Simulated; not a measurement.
**A ladder of settings on twisted h-ZnO/Janus MoSSe double bilayer, 38.21° (70 atoms)**

Aim: see how far forces, energy and gap of twisted h-ZnO/Janus MoSSe double bilayer, 38.21° (70 atoms) move when the settings change, and what each change costs.

Method: Kohn-Sham DFT, PBE+D3(BJ), PAW (set soft_2), plane waves.

**1. Starting point**

The cell holds 70 atoms: 14 Zn, 14 O, 14 Mo, 14 S and 14 Se. Its edges and angles: a = 8.612 Å, b = 8.612 Å, c = 28.730 Å, α = 90.0°, β = 90.0°, γ = 120.0°. It derives from ZnO and MoSeS. h-ZnO (a = 3.29 Å) under Janus MoSSe (a = 3.22 Å), double bilayer, commensurate cell of 7 unit cells a layer, twist 38.21 deg, both strained to the mean lattice constant; facing planes 3.44, 3.47, 3.36 Å apart; 12 Å of vacuum; layers as built, displaced by a Gaussian of 0.01 Å. Regions: layer 1, 14 atoms (7 Zn and 7 O); layer 2, 14 atoms (7 Zn and 7 O); layer 3, 21 atoms (7 Mo, 7 S and 7 Se); layer 4, 21 atoms (7 Mo, 7 S and 7 Se). Vacuum lies along c.

Limits known from the start: Only the Γ point is sampled, in a cell whose shortest periodic width is 7 Å.

**2. Plane-wave single point**

The first run fixes the reference, at a cutoff of 420 eV.

Contents of input.yaml:

```yaml
crystal:
  lattice:
    - [8.6119, 0.0, 0.0]
    - [-4.30595, 7.45812, 0.0]
    - [0.0, 0.0, 28.73]
  atoms:
    - { symbol: Zn, position: [0.19026, 0.23847, 0.20933] }
    - { symbol: O, position: [0.23884, 0.0442, 0.20914] }
    - { symbol: Zn, position: [0.3319, 0.66525, 0.20936] }
    - { symbol: O, position: [0.37952, 0.47612, 0.20858] }
    - { symbol: Zn, position: [0.4754, 0.09629, 0.20909] }
    - { symbol: O, position: [0.52215, 0.90466, 0.20941] }
    - { symbol: Zn, position: [0.61976, 0.52413, 0.20928] }
    - { symbol: O, position: [0.66701, 0.33376, 0.20893] }
    - { symbol: Zn, position: [0.7613, 0.95194, 0.20897] }
    - { symbol: O, position: [0.80921, 0.76201, 0.20884] }
    - { symbol: Zn, position: [0.90549, 0.3813, 0.2083] }
    - { symbol: O, position: [0.95221, 0.19307, 0.20918] }
    - { symbol: Zn, position: [0.04641, 0.80929, 0.20922] }
    - { symbol: O, position: [0.09341, 0.61919, 0.20885] }
    - { symbol: Zn, position: [0.38003, 0.47568, 0.32862] }
    - { symbol: O, position: [0.42859, 0.28646, 0.32856] }
    - { symbol: Zn, position: [0.52365, 0.90392, 0.32836] }
    - { symbol: O, position: [0.5735, 0.71769, 0.32821] }
    - { symbol: Zn, position: [0.6681, 0.33414, 0.32804] }
    - { symbol: O, position: [0.71632, 0.14464, 0.32846] }
    - { symbol: Zn, position: [0.81103, 0.76119, 0.32831] }
    - { symbol: O, position: [0.85786, 0.57111, 0.3282] }
    - { symbol: Zn, position: [0.95196, 0.1895, 0.32853] }
    - { symbol: O, position: [0.99881, 0.99991, 0.3284] }
    - { symbol: Zn, position: [0.09552, 0.61999, 0.3286] }
    - { symbol: O, position: [0.14454, 0.42835, 0.32892] }
    - { symbol: Zn, position: [0.23737, 0.04737, 0.32831] }
    - { symbol: O, position: [0.2876, 0.85863, 0.32867] }
    - { symbol: Mo, position: [0.34825, 0.77651, 0.50871] }
    - { symbol: S, position: [0.39739, 0.01416, 0.56186] }
    - { symbol: Se, position: [0.39556, 0.01289, 0.44979] }
    - { symbol: Mo, position: [0.20767, 0.06338, 0.50831] }
    - { symbol: S, position: [0.25553, 0.29878, 0.56155] }
    - { symbol: Se, position: [0.25437, 0.29923, 0.44947] }
    - { symbol: Mo, position: [0.92078, 0.63342, 0.5084] }
    - { symbol: S, position: [0.96888, 0.87362, 0.56215] }
    - { symbol: Se, position: [0.97057, 0.87502, 0.44924] }
    - { symbol: Mo, position: [0.06719, 0.34839, 0.50895] }
    - { symbol: S, position: [0.11307, 0.58409, 0.56089] }
    - { symbol: Se, position: [0.1104, 0.5846, 0.44953] }
    - { symbol: Mo, position: [0.77901, 0.91717, 0.50884] }
    - { symbol: S, position: [0.8285, 0.15855, 0.56174] }
    - { symbol: Se, position: [0.82669, 0.15663, 0.44953] }
    - { symbol: Mo, position: [0.49271, 0.49086, 0.50809] }
    - { symbol: S, position: [0.5395, 0.7281, 0.56133] }
    - { symbol: Se, position: [0.54065, 0.72896, 0.44895] }
    - { symbol: Mo, position: [0.63515, 0.20322, 0.50802] }
    - { symbol: S, position: [0.68468, 0.44451, 0.56219] }
    - { symbol: Se, position: [0.68427, 0.44225, 0.44906] }
    - { symbol: Mo, position: [0.1106, 0.5834, 0.73807] }
    - { symbol: S, position: [0.15899, 0.82111, 0.79095] }
    - { symbol: Se, position: [0.15878, 0.82406, 0.67948] }
    - { symbol: Mo, position: [0.96933, 0.87103, 0.7389] }
    - { symbol: S, position: [0.01701, 0.10984, 0.79126] }
    - { symbol: Se, position: [0.01792, 0.10936, 0.67866] }
    - { symbol: Mo, position: [0.68463, 0.44349, 0.73791] }
    - { symbol: S, position: [0.7324, 0.68201, 0.79137] }
    - { symbol: Se, position: [0.73151, 0.67996, 0.67925] }
    - { symbol: Mo, position: [0.82778, 0.15791, 0.73851] }
    - { symbol: S, position: [0.87254, 0.39432, 0.791] }
    - { symbol: Se, position: [0.87366, 0.39306, 0.67844] }
    - { symbol: Mo, position: [0.54216, 0.73103, 0.73773] }
    - { symbol: S, position: [0.58804, 0.96677, 0.79084] }
    - { symbol: Se, position: [0.58798, 0.96553, 0.67882] }
    - { symbol: Mo, position: [0.2559, 0.29997, 0.73744] }
    - { symbol: S, position: [0.30476, 0.53677, 0.79117] }
    - { symbol: Se, position: [0.30272, 0.53864, 0.67876] }
    - { symbol: Mo, position: [0.3983, 0.01654, 0.73733] }
    - { symbol: S, position: [0.44606, 0.25264, 0.79096] }
    - { symbol: Se, position: [0.44557, 0.25289, 0.679] }
kpoints:
  mp_grid: { grid: [1, 1, 1] }
hamiltonian:
  xc: pbe
  dispersion: d3bj
scf:
  occupations: { method: fixed }
output:
  forces: true
  populations: intrinsic
  dos:
    method: { smearing: { sigma: 0.15 } }
    de: 0.1
    projected:
      site_lists:
        Mo: [Mo]
        O: [O]
        S: [S]
        Se: [Se]
        Zn: [Zn]
        layer_1: [0, 1, 2, 3, 4, 5, 6, 7, 8, 9, 10, 11, 12, 13]
        layer_2: [14, 15, 16, 17, 18, 19, 20, 21, 22, 23, 24, 25, 26, 27]
        layer_3: [28, 29, 30, 31, 32, 33, 34, 35, 36, 37, 38, 39, 40, 41, 42, 43, 44, 45, 46, 47, 48]
        layer_4: [49, 50, 51, 52, 53, 54, 55, 56, 57, 58, 59, 60, 61, 62, 63, 64, 65, 66, 67, 68, 69]
  eigenvalues: true
  write_density: true
  write_potential: true
  volumetric_format: npy
```

Started as:

```console
$ dft run input.yaml --threads 4 --pin off --max-ram 8192MiB --backend cpu --events-out ev --progress --plain --runs-dir out
```

Numbers of over 12 decimals in the logs are rounded to 6 here.

Log:

```text
Engine: dft, aarch64-unknown-linux-gnu
Pseudopotentials: kind: paw
Pseudopotential: Zn, paw, valence charge 12, recommended cutoff 420 eV (normal), Zn.paw
Pseudopotential: O, paw, valence charge 6, recommended cutoff 420 eV (normal), O.paw
Pseudopotential: Mo, paw, valence charge 14, recommended cutoff 420 eV (normal), Mo.paw
Pseudopotential: S, paw, valence charge 6, recommended cutoff 420 eV (normal), S.paw
Pseudopotential: Se, paw, valence charge 16, recommended cutoff 420 eV (normal), Se.paw
Functional definition: PBE
  parameter kappa = 0.804
  parameter beta = 0.066725
  exchange = pbe_x(kappa = kappa, mu = beta*pi^2/3)
  correlation = pbe_c(beta = beta)
Crystal: 70 atoms, lattice volume = 1845.287 Å³
Basis set: ecut = 420 eV, 36007 PW (Γ), exchange–correlation on 120×120×400 points (8 copies of the dense FFT grid, shifted against one another)
Bands: 454, of which v1, the nominal top of the filled ones, is band 378 counted from 1 (377 counted from 0)
Symmetry: 1 space group operations
Space group: P1 (ITA 1), of the structure as read, at distance tolerance 1.2e-4 Å
k-points: 1
Non-local potential: Zn, projectors of the file, l = 0: 2, l = 1: 2, l = 2: 3, l = 3: 1
Non-local potential: O, projectors of the file, l = 0: 2, l = 1: 2, l = 2: 1
Non-local potential: Mo, projectors of the file, l = 0: 3, l = 1: 2, l = 2: 2, l = 3: 1
Non-local potential: S, projectors of the file, l = 0: 2, l = 1: 2, l = 2: 2
Non-local potential: Se, projectors of the file, l = 0: 2, l = 1: 2, l = 2: 3, l = 3: 1
PAW form: soft (Blöchl's): semilocal exchange-correlation on the pseudo side does not see the compensation charge
PAW one-centre angular grid: Zn, 590 points (default); XC on 64 Gauss nodes
PAW one-centre angular grid: O, 110 points (default); XC on 64 Gauss nodes
PAW one-centre angular grid: Mo, 590 points (default); XC on 64 Gauss nodes
PAW one-centre angular grid: S, 110 points (default); XC on 64 Gauss nodes
PAW one-centre angular grid: Se, 590 points (default); XC on 64 Gauss nodes
Initial density: superposition of atomic densities (neutral atoms: chi_scale 0, normalization atom), corrected by the library's trained network
Initial wavefunctions: pseudopotential atomic-orbital guess
Functional: x = pbe(κ = 0.804, μ = 0.219515), c = pbe(β = 0.066725)
SCF iter   1: F=—  HF=-213044.331856 eV  |F-HF|=—  |Δ(HF+E_count)|=         —  Δρ=4.55e-3  dr2=7.38e-1  ethr=1.77e-3  ⟨swp⟩=5.0  Hψ=1556  notcnv=0  defer=69
preconditioner: auto → Resta (q_TF=auto, 2.351 Å⁻¹)  ε∞=5.9  [insulator: Δε(μ)=0.904 eV  Ē_g=8.781 eV  n_scr=422 (ndim 8)  ℏωp=19.4 eV  f_vac=0.339  ε∞_Penn≈5.9  vacuum switching on, ρ_ref=5.6e-3 e/Å³]
SCF iter   2: F=—  HF=-213044.346616 eV  |F-HF|=—  |Δ(HF+E_count)|=   1.48e-2  Δρ=2.48e-3  dr2=1.58e-1  ethr=9.76e-5  ⟨swp⟩=3.0  Hψ=619  notcnv=0  defer=74
SCF iter   3: F=—  HF=-213044.348296 eV  |F-HF|=—  |Δ(HF+E_count)|=   1.68e-3  Δρ=1.23e-3  dr2=8.65e-2  ethr=2.09e-5  ⟨swp⟩=3.0  Hψ=556  notcnv=0  defer=74
SCF iter   4: F=—  HF=-213044.342913 eV  |F-HF|=—  |Δ(HF+E_count)|=   5.38e-3  Δρ=8.22e-4  dr2=3.77e-2  ethr=1.14e-5  ⟨swp⟩=4.0  Hψ=585  notcnv=0  defer=74
SCF iter   5: F=—  HF=-213044.338118 eV  |F-HF|=—  |Δ(HF+E_count)|=   4.80e-3  Δρ=4.52e-4  dr2=9.26e-3  ethr=4.99e-6  ⟨swp⟩=2.0  Hψ=597  notcnv=0  defer=74
SCF iter   6: F=—  HF=-213044.337550 eV  |F-HF|=—  |Δ(HF+E_count)|=   5.68e-4  Δρ=3.22e-4  dr2=4.32e-3  ethr=1.22e-6  ⟨swp⟩=2.0  Hψ=552  notcnv=0  defer=74
SCF iter   7: F=—  HF=-213044.337100 eV  |F-HF|=—  |Δ(HF+E_count)|=   4.49e-4  Δρ=8.07e-5  dr2=1.93e-4  ethr=5.71e-7  ⟨swp⟩=2.0  Hψ=545  notcnv=0  defer=74
SCF iter   8: F=—  HF=-213044.337134 eV  |F-HF|=—  |Δ(HF+E_count)|=   3.38e-5  Δρ=4.73e-5  dr2=7.11e-5  ethr=2.55e-8  ⟨swp⟩=3.0  Hψ=639  notcnv=0  defer=69
SCF iter   9: F=—  HF=-213044.334676 eV  |F-HF|=—  |Δ(HF+E_count)|=   2.46e-3  Δρ=2.56e-5  dr2=2.39e-5  ethr=9.41e-9  ⟨swp⟩=2.0  Hψ=664  notcnv=0  defer=69
SCF iter  10: F=—  HF=-213044.334681 eV  |F-HF|=—  |Δ(HF+E_count)|=   4.64e-6  Δρ=2.37e-5  dr2=2.71e-5  ethr=3.16e-9  ⟨swp⟩=2.0  Hψ=579  notcnv=0  defer=69
SCF iter  11: F=—  HF=-213044.334680 eV  |F-HF|=—  |Δ(HF+E_count)|=   1.55e-6  Δρ=4.84e-6  dr2=7.67e-7  ethr=3.16e-9  ⟨swp⟩=2.0  Hψ=549  notcnv=0  defer=69
SCF iter  12: F=—  HF=-213044.334680 eV  |F-HF|=—  |Δ(HF+E_count)|=   5.33e-7  Δρ=2.26e-6  dr2=2.54e-7  ethr=1.01e-10  ⟨swp⟩=3.0  Hψ=704  notcnv=0  defer=69
SCF iter  13: F=-213044.334680 eV  HF=-213044.334680 eV  |F-HF|=3.49e-8  |Δ(HF+E_count)|=   8.04e-8  Δρ=1.58e-6  dr2=8.48e-8  ethr=1.32e-11  ⟨swp⟩=19.0  Hψ=4042  notcnv=0
SCF 1 converged in 13 iterations: F = -213044.334680 eV  dr2 = 8.48e-8
  greatest PAW one-centre occupation: 1.000 electrons in one spin orbital (limit 2), on the Se atom at site 69 (counted from 0), in its partial waves of l = 2
WARN: The output density's exchange-correlation potential varies sharply where the density is thin. Do not read a vacuum level from v_tot or v_xc, or from such a field of the output density. On a cell that repeats whose density bears no net charge and no dipole along the vacuum's axis use v_es (v_loc + v_h of the components); [...]
SCF converged after 13 iterations
Free energy (F): -213044.334680 eV
Harris-Foulkes:  -213044.334680 eV  (|F-HF|=3.49e-8)
Internal energy: -213044.334680 eV  (E = F + TS)
E sigma→0 (E₀):  -213044.334680 eV
Fermi energy:    4.346533 eV
--- Per-component energies (eV) ---
  E_band       = -10902.727013
  E_kinetic    = 13596.973338
  E_local      = -535021.232039  (includes V_loc(G=0)·N_el)
  E_nonlocal   = 3385.515801
  E_hartree    = 260051.194767
  E_xc         = -8325.725241
  E_vxc        = -7830.779184  (∫ρ·V_xc dr)
  E_paw        = -107820.836906  (= ΣΔE_a)
  E_vpaw       = -5135.651967  (= ΣTr[D̂ρ^β])
  E_aug_tail   = 0.021888  (compensation charges beyond the density's cutoff)
  E_ewald      = 161110.354099
  E_disp       = -20.600389  (pairwise vdW)
  E_smearing   = -0.000000  (= −TS)
  E_closure    = 0.000000  (closes the sum)
  Σ components = -213044.334680   (vs F -213044.334680, Δ=0.00e0)
--- Forces (eV/Å), atoms counted from 1 ---
  atom   1  Zn     0.14503810    -0.33089288     0.08631472
  atom   2  O     -0.62086939     0.46299713     0.08756673
  atom   3  Zn    -0.14006174     0.19866634     0.08233639
  atom   4  O      0.30316736    -0.04600537     0.08304048
  atom   5  Zn     0.32580364     0.00793064     0.10591259
  atom   6  O      0.15551087    -0.01984897     0.07119961
  atom   7  Zn    -0.16927076    -0.07245999     0.07730881
  atom   8  O     -0.03397672    -0.00609150     0.06898833
  atom   9  Zn    -0.13232215     0.15603609     0.12329834
  atom  10  O     -0.08140343     0.03688448     0.07620650
  atom  11  Zn    -0.22312394     0.12200174     0.13669944
  atom  12  O      0.26566660    -0.47742851     0.05950516
  atom  13  Zn     0.02302801    -0.05410327     0.08374603
  atom  14  O      0.18655877     0.02325608     0.07570085
[...]
atom  69  S     -0.04262497     0.03498141    -0.15418628
  atom  70  Se     0.07977312     0.11903724    -0.32069491
  max |Σ_I F_I| component: 2.56e-4 eV/Å
--- Band table (eV) ---
  k-point 0: bands = ["-57.1675", "-57.1490", "-57.1467", "-57.1441", [... 438 levels ...], "9.0615", "9.5271", "9.5936", "9.6538", "9.6777", "9.7110", "9.7141", "9.7224", "9.7407", "9.9075", "9.9625", "10.0030"]
--- intrinsic populations: 70 sites ---
  site symbol       q [e]
     0     Zn     10.5626
     1      O      7.4395
     2     Zn     10.5580
[...]
69     Se     16.0778
  spilling = -0.000000 (of n_electrons = 756.000000)
```

It took 39 s on 4 threads of Arm Neoverse V2, shared host; peak memory 2.7 GiB; 2.5 min of CPU time.

The program notes that the exchange-correlation potential is rough where the density is thin.

Numbers from this run:

```yaml
free_energy: -213044.3347 eV
free_energy_per_atom: -3043.4905 eV/atom
scf_cycles: 13
r_m_s_force_component: 0.1898 eV/Å
longest_force: 0.7794 eV/Å
fermi_energy: 4.347 eV
spacing_of_highest_filled_and_lowest_empty_level: 1.089 eV
```

The r.m.s. force component of 0.19 eV/Å sets the scale for the differences below.

[end of part 1 of 3]

[Logs are printed without paths, hosts, clocks, repeated set-up lines and the standing remarks that a program may print on its own settings, such as how far it seeks lower states.]

[Hosts, paths, dates, database ids (printed as entryN), source tags and the programs' standing remarks are cut or masked in the printed files.]
